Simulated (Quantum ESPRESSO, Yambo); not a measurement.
A series of runs on GeH (chair-type functionalised monolayer).

The cell holds 4 atoms: 2 Ge and 2 H. Cell: a = 4.071 Å, b = 4.071 Å, c = 17.000 Å, α = 90.0°, β = 90.0°, γ = 120.0°. Vacuum lies along c.

```xyz
4
Lattice="4.0709 0.0000 0.0000 -2.0354 3.5255 0.0000 0.0000 0.0000 17.0000" Properties=species:S:1:pos:R:3
Ge    0.0000    2.3503    8.8674
Ge    2.0354    1.1752    8.1326
H     0.0000    2.3503   10.4186
H     2.0354    1.1752    6.5814
```

The structure was relaxed with PBE. The runs that relaxed it are not among those shown.

Binding of the lowest exciton below the direct gap on several meshes. Program: Yambo 5.3.0.

```
    run  100 / in-plane k points  binding (eV)
21×21×1                   0.2268         0.476
18×18×1                   0.3086         0.517
15×15×1                   0.4444         0.573
12×12×1                   0.6944         0.644
  6×6×1                    2.778         0.783
```

**Question.** Fit the values against 100 / in-plane k points by a straight line and predict the withheld run, 9×9×1 (100 / in-plane k points = 1.235). How good is the prediction?

Least squares: the means are x = 0.8904 and y = 0.599 eV; Σ(x − x̄)(y − ȳ) = 0.4796 and Σ(x − x̄)² = 4.578, so the slope is 0.1048.

binding: 0.505 +0.1048 x eV, with an r.m.s. residual of 0.041 eV. It predicts 0.635 eV; the run gave 0.727 eV, a miss of +0.092 eV, 30 % of the range of the series. The form is too simple for this series.

With all rows in place the slope between neighbours lies between +0.03664 and +0.5056, so the series is no line and its intercept is not to be trusted; the two rows nearest to it give 0.361 eV.

Limits: not at the basis limit; no spin-orbit coupling.

Wall times in the study that this comes from, which may hold more runs than are used here (PBE, GeH, 4 atoms, cutoff 116 Ry), on shared hosts:

| program | run | k-mesh | bands | hardware | wall time |
| --- | --- | --- | --- | --- | --- |
| Quantum ESPRESSO's pw.x | SCF | 9×9×1 | – | 8 MPI ranks of Arm Neoverse V2 | 45 s |
| Quantum ESPRESSO's pw.x | states at fixed density | 9×9×1 | 52 | 8 MPI ranks of Arm Neoverse V2 | 23 s |
| Quantum ESPRESSO's pw.x | states at fixed density | 12×12×1 | 52 | 8 MPI ranks of Arm Neoverse V2 | 41 s |
| Quantum ESPRESSO's pw.x | states at fixed density | 15×15×1 | 52 | 8 MPI ranks of Arm Neoverse V2 | 52 s |
| Quantum ESPRESSO's pw.x | states at fixed density | 18×18×1 | 52 | 8 MPI ranks of Arm Neoverse V2 | 81 s |
| Quantum ESPRESSO's pw.x | states at fixed density | 21×21×1 | 52 | 8 MPI ranks of Arm Neoverse V2 | 89 s |

Each time is that of one step. Some steps read the files of earlier runs, which need not all be listed here.

[Paths, hosts, dates, memory and timing lines, banners, echoed tables and standing remarks are left out of the program output.]

[Logs are printed without paths, hosts, clocks, repeated set-up lines and the standing remarks that a program may print on its own settings, such as how far it seeks lower states.]

[Runs of the session that timed out or met a known fault of the program may be left out.]

[Hosts, paths, dates, database ids (printed as entryN), source tags and the programs' standing remarks are cut or masked in the printed files.]

[This study's Quantum ESPRESSO runs used version 7.5.]
